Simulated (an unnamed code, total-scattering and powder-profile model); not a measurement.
**SnMo: what the settings do to G(r)**

Space group Pmma (no. 51), a = 4.6514 Å, b = 3.2974 Å, c = 4.6261 Å.

```
site  atom    x    y       z
  2f    Sn  3/4  1/2  0.2697
  2e    Mo  3/4    0  0.7794
```

The structure is made up (other elements in a known structure type) and was relaxed with DFT (PBEsol) in that symmetry; it need not be stable.

Simulated PDF in the usual small-box form: Gaussian pair peaks weighted by bi bj/⟨b⟩² (atomic numbers for X-rays), the baseline −4πρ₀r, resolution damping and a Fourier cut at Qmax. Base settings: neutron weights, Uiso Sn 0.0101, Mo 0.0103 Å², Qmax 40 Å⁻¹, Qdamp 0.02 Å⁻¹, Qbroad 0.02 Å⁻¹, δ₂ 2.5 Å², r up to 10.0 Å.

Maxima of clear prominence from the shortest distance on (24 at most), r in Å (G in Å⁻²): 2.86 (7.3), 4.64 (2.8), 5.50 (7.4), 6.57 (-2.0), 7.25 (8.0), 8.08 (0.8), 8.53 (3.5), 9.77 (9.5).

Change: the Sn site 1 moved by 0.1549 Å.

Maxima: 2.86 (4.7), 4.64 (3.0), 5.48 (8.3), 6.57 (-2.0), 7.26 (8.3), 8.08 (1.2), 8.54 (2.4), 9.76 (10.5). Against the base, the maximum nearest 2.86 Å goes from 7.3 to 4.7 Å⁻² (shells may merge or split there), the r.m.s. of G beyond 7.0 Å goes from 4.16 to 4.31 and the largest change of G is -2.6 Å⁻², at 2.9 Å. Distances to the moved atoms change, so their peaks shift or split.

The run (unnamed code, cell relaxation, PBEsol, SnMo, 4 atoms, k-mesh 6×9×5, cutoff 420 eV) took 21 s on 4 threads of Arm Neoverse V2, shared host.

[Logs are printed without paths, hosts, clocks, repeated set-up lines and the standing remarks that a program may print on its own settings, such as how far it seeks lower states.]

[A formula made up here can match a known compound.]
